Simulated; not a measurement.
# Simulated STM of Ag(110)-(1x2)-As, longbridge site, part 3 of 3

Aim: Tersoff-Hamann images and vacuum spectra of Ag(110)-(1x2)-As, longbridge site.

Plane-wave DFT, PBE, built-in PAW (the session's first sound run).

So far. Step 2 (Relaxing the slab): The work function of the upper face is 4.67 eV.

## (3) Images and spectra (continued)

Level of this step: plane-wave DFT, PBE, built-in PAW; Tersoff-Hamann images.

Projected DOS per atom over height of the atomic layer and energy from the Fermi level. Layers: Ag2 Ag2 Ag2 Ag2 Ag2 As from below.

Values in states/eV, 22 rows by 6 columns, each cell a mean:
```
0.06 0.09 0.15 0.16 0.12 0.45
0.08 0.08 0.11 0.14 0.12 0.38
0.09 0.08 0.09 0.12 0.17 0.22
0.12 0.10 0.11 0.15 0.18 0.46
0.16 0.16 0.14 0.19 0.18 0.34
0.26 0.16 0.15 0.17 0.23 0.30
0.26 0.22 0.17 0.20 0.20 0.58
0.29 0.24 0.16 0.19 0.21 0.49
0.22 0.18 0.16 0.13 0.20 0.51
0.22 0.19 0.17 0.15 0.22 1.12
0.23 0.22 0.20 0.15 0.21 0.82
0.33 0.21 0.29 0.18 0.28 1.08
0.32 0.19 0.29 0.18 0.27 0.86
0.32 0.19 0.27 0.21 0.27 0.81
0.19 0.19 0.18 0.23 0.21 0.59
0.23 0.21 0.20 0.40 0.31 0.82
1.49 1.46 1.32 0.99 0.70 0.42
4.99 4.09 3.45 3.42 3.01 0.33
4.37 2.97 3.27 3.34 4.08 0.41
4.50 2.31 3.04 2.49 4.19 0.46
3.72 3.15 3.65 3.21 4.18 0.56
3.04 4.05 2.40 3.37 3.15 0.52
```
Columns: height of the atomic layer (Å) from 8.5 to 15.7 (not evenly spaced); rows upwards: energy from the Fermi level (eV) from -4.97 to 3.92.

Band density in the ca plane at fractional y = 0.000, with atoms of Ag and As within 0.2 Å of it.

Ten even steps from '0' (-0.32 × 1e-2 Å⁻³) to '9' (2.74 × 1e-2 Å⁻³), each cell a mean:
```
11124211111233211113762111111111111111111111
11111111111111111124621111111111111111111111
11111111111111111123311111111111111111111111
11111111111111111112211111111111111111111111
11111111111111111111111111111111111111111111
11111111111111111111111111111111111111111111
11111111111111111111111111111111111111111111
11111111111111111112211111111111111111111111
11111111111111111124421111111111111111111111
11112211111222111114741111111111111111111111
11125311111253211112792111111111111111111111
11123211111343111111472121111111111111111111
11111111111222111111112332211111111111111111
11111111111111111111124554311111111111111111
11111111111111111111235665321111111111111111
11111111111111111111234213321111111111111111
11111111111111111111234002321111111111111111
11111111111111111111235444321111111111111111
11111111111111111111125665321111111111111111
11111111111111111111112443211111111111111111
11122211111232111111231222111111111111111111
11124311111353111112593111111111111111111111
```
Columns run along c (16.0 Å, from fractional 0.29 to 0.94 of the cell), rows up along a (8.2 Å). Atoms in or near the plane, at fractional coordinates: Ag at (0.35, 0.00), Ag at (0.35, 0.50), Ag at (0.47, 0.01), Ag at (0.47, 0.49), Ag at (0.59, 0.97), Ag at (0.59, 0.53), As at (0.64, 0.25).

Band density in the ca plane at fractional y = 0.000, with atoms of Ag and As within 0.2 Å of it.

Values in units of 1e-2 Å⁻³, 12 rows by 16 columns, each cell a mean:
```
0.8 2.0 0.7 0.6 2.4 1.1 0.9 5.5 1.0 0.2 0.0 0.0 0.0 0.0 0.0 0.0
0.5 0.9 0.6 0.6 0.9 0.8 1.1 2.0 0.7 0.1 0.0 0.0 0.0 0.0 0.0 0.0
0.3 0.7 0.7 0.7 0.7 0.7 0.9 1.0 0.5 0.1 0.0 0.0 0.0 0.0 0.0 0.0
0.3 0.7 0.7 0.7 0.8 0.8 1.0 1.2 0.5 0.1 0.0 0.0 0.0 0.0 0.0 0.0
0.6 1.0 0.6 0.6 0.9 0.9 1.1 2.8 0.8 0.2 0.0 0.0 0.0 0.0 0.0 0.0
0.9 2.8 0.8 0.7 3.7 1.2 0.8 6.4 1.2 0.3 0.1 0.0 0.0 0.0 0.0 0.0
0.8 2.0 0.7 0.6 3.2 1.0 0.5 2.8 1.3 1.0 0.2 0.0 0.0 0.0 0.0 0.0
0.5 0.9 0.6 0.5 0.7 0.8 0.6 1.4 4.3 3.6 0.6 0.0 0.0 0.0 0.0 0.0
0.3 0.6 0.7 0.6 0.6 0.9 0.9 3.0 2.3 4.6 1.1 0.1 0.0 0.0 0.0 0.0
0.3 0.7 0.7 0.6 0.7 0.9 0.8 2.7 3.6 4.8 1.0 0.1 0.0 0.0 0.0 0.0
0.6 0.9 0.6 0.5 1.0 0.8 0.5 1.0 3.2 2.6 0.4 0.0 0.0 0.0 0.0 0.0
0.9 2.8 0.8 0.7 4.3 1.2 0.5 4.7 1.2 0.7 0.1 0.0 0.0 0.0 0.0 0.0
```
Columns run along c (16.0 Å, from fractional 0.29 to 0.94 of the cell), rows up along a (8.2 Å). Atoms in or near the plane, at fractional coordinates: Ag at (0.35, 0.00), Ag at (0.35, 0.50), Ag at (0.47, 0.01), Ag at (0.47, 0.49), Ag at (0.59, 0.97), Ag at (0.59, 0.53), As at (0.64, 0.25).

Band density in the ca plane at fractional y = 0.000, with atoms of Ag and As within 0.2 Å of it.

Ten even steps from '0' (-0.04 Å⁻³) to '9' (0.22 Å⁻³), each cell a mean:
```
22335422122454322225983221111111111111111111
22222222222222222224743221111111111111111111
12222222222222222223332221111111111111111111
11222222222222222222222211111111111111111111
11122222222222222222222211111111111111111111
11122222222222222222222211111111111111111111
11222222222222222222222211111111111111111111
12222222222222222222322221111111111111111111
22222222222222222223533221111111111111111111
22223322122343222225963221111111111111111111
22346422123586322225994222111111111111111111
22335422123575322223672222211111111111111111
22222222122233222222222333221111111111111111
12222222222222222222224454322111111111111111
11222222222222222222345556532111111111111111
11122222222222222222355214642111111111111111
11122222222222222222355104642111111111111111
11222222222222222222345445532111111111111111
12222222222222222222234555422111111111111111
22222222222222222222223343221111111111111111
22223322122454322222332222211111111111111111
22347422123686322224893222111111111111111111
```
Columns run along c (16.0 Å, from fractional 0.29 to 0.94 of the cell), rows up along a (8.2 Å). Atoms in or near the plane, at fractional coordinates: Ag at (0.35, 0.00), Ag at (0.35, 0.50), Ag at (0.47, 0.01), Ag at (0.47, 0.49), Ag at (0.59, 0.97), Ag at (0.59, 0.53), As at (0.64, 0.25).

By hand: a state at energy E under a flat barrier decays with κ = 0.512 √(barrier in eV) Å⁻¹. For the window at +0.2 V the mean barrier is 4.67 − (+0.10) = 4.57 eV, so κ = 1.10 Å⁻¹ for states at the zone centre; the fit gives 1.28 Å⁻¹. It is larger, as for states with momentum along the surface, which decay faster.

Over the biases and setpoints the corrugation runs from 0.89 to 1.5 Å.

## (4) A changed input

A run with a changed input: it repeats the earlier run that gave the images with kpoints.mp_grid.grid from [8, 20, 1] to [2, 5, 1]; its output block differs too.

The input, input.yaml:

```yaml
crystal:
  lattice:
    - [8.18, 0.0, 0.0]
    - [0.0, 2.8920667351, 0.0]
    - [0.0, 0.0, 24.5352356944]
  atoms:
    - { symbol: Ag, position: [0.0, 0.0, 0.3464405277] }
    - { symbol: Ag, position: [0.5, 0.0, 0.3464405277] }
    - { symbol: Ag, position: [0.25, 0.5, 0.405377535] }
    - { symbol: Ag, position: [0.75, 0.5, 0.405377535] }
    - { symbol: Ag, position: [0.0078942357, 0.0, 0.4669436413] }
    - { symbol: Ag, position: [0.4921057643, 0.0, 0.4669436413] }
    - { symbol: Ag, position: [0.25, 0.5, 0.5339572506] }
    - { symbol: Ag, position: [0.75, 0.5, 0.5226650416] }
    - { symbol: Ag, position: [-0.02862068, 0.0, 0.5884309148] }
    - { symbol: Ag, position: [0.52862068, 0.0, 0.5884309148] }
    - { symbol: As, position: [0.25, 0.0, 0.6384681486] }
kpoints:
  mp_grid: { grid: [2, 5, 1] }
hamiltonian:
  xc: pbe
scf:
  occupations: { method: fermi_dirac, width: 0.05 }
  convergence: { dr2_threshold: 1.0e-09 }
  n_extra_bands: 23
efield:
  axis: 3
  dipole_correction: true
  ramp_position: 0.97
  ramp_width: 0.06
output:
  band_densities: [{ e_range: [-0.7, 0] }, { e_range: [0, 0.7] }]
  write_potential: true
  write_density: true
  volumetric_format: npy
```

The run is started by

```console
dft run input.yaml --threads 4 --pin off --max-ram 6144MiB --backend cpu --events-out ev --progress --plain --runs-dir out
```

Numbers of over 12 decimals in the logs are rounded to 6 here.

What it wrote:

```text
[...]
Crystal: 11 atoms, lattice volume = 580.433 Å³
Basis set: ecut = 420 eV, 11339 PW (Γ)
Bands: 126, of which v1, the nominal top of the filled ones, is band 103 counted from 1 (102 counted from 0)
Symmetry: 4 space group operations
[...]
k-points: 6 of 10
[...]
SCF iter   1: F=—  HF=-80759.310739 eV  |F-HF|=—  |Δ(HF+E_count)|=         —  Δρ=2.46e-3  dr2=1.31e-1  ethr=1.77e-3  p=-0.071 e·Å  D=-2.23e-2 V/Å  ΔV_dip=0.55 eV  dr2_dipole=2.08e-2  V_vac-E_F(+/−)=4.57/4.02 eV  ⟨swp⟩=7.5  Hψ=3161  notcnv=0  defer=26
[...]
SCF iter  13: F=-80759.299375 eV  HF=-80759.299375 eV  |F-HF|=2.18e-10  |Δ(HF+E_count)|=   4.83e-9  Δρ=2.61e-7  dr2=6.92e-10  ethr=1.00e-12  p=-0.069 e·Å  D=-2.14e-2 V/Å  ΔV_dip=0.53 eV  dr2_dipole=1.28e-10  V_vac-E_F(+/−)=4.62/4.10 eV  ⟨swp⟩=13.7  Hψ=3290  notcnv=0
SCF 1 converged in 13 iterations: F = -80759.299375 eV  dr2 = 6.92e-10
[...]
SCF converged after 13 iterations
Free energy (F): -80759.299375 eV
[...]
Internal energy: -80759.260673 eV  (E = F + TS)
E sigma→0 (E₀):  -80759.280024 eV
Entropy (-TS):   -0.038702 eV (-3.518 meV/atom)
Fermi energy:    2.573264 eV
Dipole field:    D = -0.021426 V/Å  (p = -0.068727 e·Å, saw-weighted, corrected)
Work function:   Φ+ = 4.6233 eV   Φ− = 4.0977 eV
[...]
--- Band table (eV; the first three rows and the last of 6) ---
  k-point 0: bands = [... 99 lower, -0.1823, -0.0234, 0.5796, 0.9886, 1.4890, 2.1683, 3.1863, 3.8573, ... 19 higher]
  k-point 1: bands = [... 99 lower, 0.6066, 1.0249, 1.4124, 1.8171, 2.5779, 3.4599, 3.5637, 4.0254, ... 19 higher]
  k-point 2: bands = [... 99 lower, 1.7704, 2.1925, 2.7799, 3.2739, 3.8501, 4.4700, 4.6990, 5.3777, ... 19 higher]
  k-point 5: bands = [... 99 lower, 1.8217, 2.0387, 2.6162, 3.6749, 4.6067, 4.7866, 4.7873, 5.6531, ... 19 higher]
--- Band densities, each state counted as filled ---
  window                                       electrons  max residual (eV)  cut levels
  e_range: [-0.7, 0]                            1.200000             2.0e-6           0
  e_range: [0, 0.7]                             3.000000             7.5e-5           0
```

The job ended after 15 s (4 threads of Arm Neoverse V2, shared host; peak memory 1.7 GiB).

| quantity | this run | earlier run | difference |
| --- | --- | --- | --- |
| work function, upper face (eV) | 4.623 | 4.669 | -0.046 |
| work function, lower face (eV) | 4.098 | 4.127 | -0.029 |
| dipole along the normal (e·Å) | -0.06873 | -0.07090 | 0.0022 |
| decay constant at -0.7 V (Å⁻¹) | 1.278 | 1.281 | -0.0033 |
| decay constant at +0.7 V (Å⁻¹) | 1.136 | 1.194 | -0.057 |

What moves beyond 0.01 in its unit (for the dipole 0.5 % and 5e-5 e·Å): dipole along the normal (+0.00217 e·Å), decay constant at +0.7 V (-0.0571 Å⁻¹), work function, upper face (-0.0455 eV) and work function, lower face (-0.0289 eV).

The change shows in the results, which are not taken further.

## (5) The same run with other settings: efield.ramp_width = 0.15 and efield.amplitude = 0.02

Another changed input: it repeats the earlier run that gave the images with efield.ramp_width from 0.06 to 0.15 and efield.amplitude to 0.02; its output block differs too.

input.yaml, as its differences from that of step 4:

```diff
@@ -18,3 +18,3 @@
 kpoints:
-  mp_grid: { grid: [2, 5, 1] }
+  mp_grid: { grid: [8, 20, 1] }
 hamiltonian:
@@ -29,3 +29,4 @@
   ramp_position: 0.97
-  ramp_width: 0.06
+  ramp_width: 0.15
+  amplitude: 0.02
 output:
```

What it wrote:

```text
[...]
Crystal: 11 atoms, lattice volume = 580.433 Å³
Basis set: ecut = 420 eV, 11339 PW (Γ)
Bands: 126, of which v1, the nominal top of the filled ones, is band 103 counted from 1 (102 counted from 0)
Symmetry: 4 space group operations
[...]
k-points: 55 of 160
[...]
SCF iter   1: F=—  HF=-80761.488092 eV  |F-HF|=—  |Δ(HF+E_count)|=         —  Δρ=3.55e-2  dr2=1.15e1  ethr=3.10e-3  p=0.024 e·Å  D=7.41e-3 V/Å  ΔV_dip=-0.18 eV  dr2_dipole=1.28e0  V_vac-E_F(+/−)=4.89/4.67 eV  ⟨swp⟩=7.1  Hψ=28737  notcnv=0  defer=355
[...]
SCF iter  12: F=-80759.136131 eV  HF=-80759.136131 eV  |F-HF|=5.38e-10  |Δ(HF+E_count)|=   3.58e-9  Δρ=2.29e-7  dr2=2.75e-10  ethr=1.00e-12  p=-0.046 e·Å  D=-1.44e-2 V/Å  ΔV_dip=0.35 eV  dr2_dipole=8.44e-12  V_vac-E_F(+/−)=4.80/4.04 eV  ⟨swp⟩=16.0  Hψ=30144  notcnv=0
SCF 1 converged in 12 iterations: F = -80759.136131 eV  dr2 = 2.75e-10
[...]
SCF converged after 12 iterations
Free energy (F): -80759.136131 eV
[...]
Internal energy: -80759.105653 eV  (E = F + TS)
E sigma→0 (E₀):  -80759.120892 eV
Entropy (-TS):   -0.030478 eV (-2.771 meV/atom)
Fermi energy:    2.500093 eV
Dipole field:    D = -0.014420 V/Å  (p = -0.046254 e·Å, saw-weighted, corrected)
Work function:   not extracted (applied field tilts the vacuum); planar V_es + V_field profile in the machine report
[...]
--- Band table (eV; the first three rows and the last of 55) ---
  k-point 0: bands = [... 99 lower, -0.2481, -0.0760, 0.5590, 0.9175, 1.4548, 2.0977, 3.1270, 3.7887, ... 19 higher]
  k-point 1: bands = [... 99 lower, -0.1520, 0.0716, 0.6460, 0.9676, 1.5502, 2.2114, 3.1811, 3.8488, ... 19 higher]
  k-point 2: bands = [... 99 lower, 0.0371, 0.3373, 0.8487, 1.1257, 1.7997, 2.5132, 3.3399, 4.0243, ... 19 higher]
  k-point 54: bands = [... 99 lower, 2.6147, 2.7295, 2.7866, 3.3644, 3.8776, 4.1281, 4.4864, 5.3090, ... 19 higher]
--- Band densities, each state counted as filled ---
  window                                       electrons  max residual (eV)  cut levels
  e_range: [-0.7, 0]                            2.150000             2.6e-6           0
  e_range: [0, 0.7]                             2.650000             3.6e-4           0
```

Wall time 2.5 min (4 threads); peak memory 4.3 GiB; 10 min of CPU time.

Numbers from this step:

| Quantity | Value |
| --- | --- |
| energy at zero smearing | -80759.1209 eV |
| dipole along the normal | -0.04625 e·Å |
| decay constant at -0.7 V | 1.289 Å⁻¹ |
| decay constant at +0.7 V | 1.203 Å⁻¹ |

| quantity | this run | earlier run | difference |
| --- | --- | --- | --- |
| dipole along the normal (e·Å) | -0.04625 | -0.07090 | 0.025 |
| decay constant at -0.7 V (Å⁻¹) | 1.289 | 1.281 | 0.0081 |
| decay constant at +0.7 V (Å⁻¹) | 1.203 | 1.194 | 0.0090 |

The applied field differs between the two, so the dipoles differ in any case.

## (6) Results

- work function: 4.67 eV
- filled states, sample bias -0.2 V, setpoint the mean density at 2.5 Å: corrugation 1.4 Å, highest over As
- filled states, sample bias -0.2 V, setpoint the mean density at 4 Å: corrugation 1.1 Å, highest over As
- filled states, sample bias -0.7 V, setpoint the mean density at 4 Å: corrugation 1.3 Å, highest over As
- filled states, sample bias -1.5 V, setpoint the mean density at 4 Å: corrugation 1.2 Å, highest over As
- empty states, sample bias +0.2 V, setpoint the mean density at 4 Å: corrugation 1.5 Å, highest over As
- empty states, sample bias +0.7 V, setpoint the mean density at 4 Å: corrugation 1.2 Å, highest over As
- empty states, sample bias +1.5 V, setpoint the mean density at 2.5 Å: corrugation 1.2 Å, highest over As
- empty states, sample bias +1.5 V, setpoint the mean density at 4 Å: corrugation 0.89 Å, highest over As

In words: The bright spots lie over As in the filled states and over As in the empty states, with corrugations from 0.89 to 1.5 Å. Between 3 and 5 Å the density falls as exp(−2κz) with κ from 1.11 to 1.30 Å⁻¹, so the current drops by a factor of 9.2 to 13 per ångström. The Tersoff-Hamann model takes an s-wave tip and leaves out forces between tip and sample. Images nearer than 3 Å are at the edge of what it can describe. The in-plane cell was held at the value typed in, not relaxed. Spin-orbit coupling is left out, which matters for the bands of elements this heavy.

[Logs are printed without paths, hosts, clocks, repeated set-up lines and the standing remarks that a program may print on its own settings, such as how far it seeks lower states.]

[Hosts, paths, dates, database ids (printed as entryN), source tags and the programs' standing remarks are cut or masked in the printed files.]
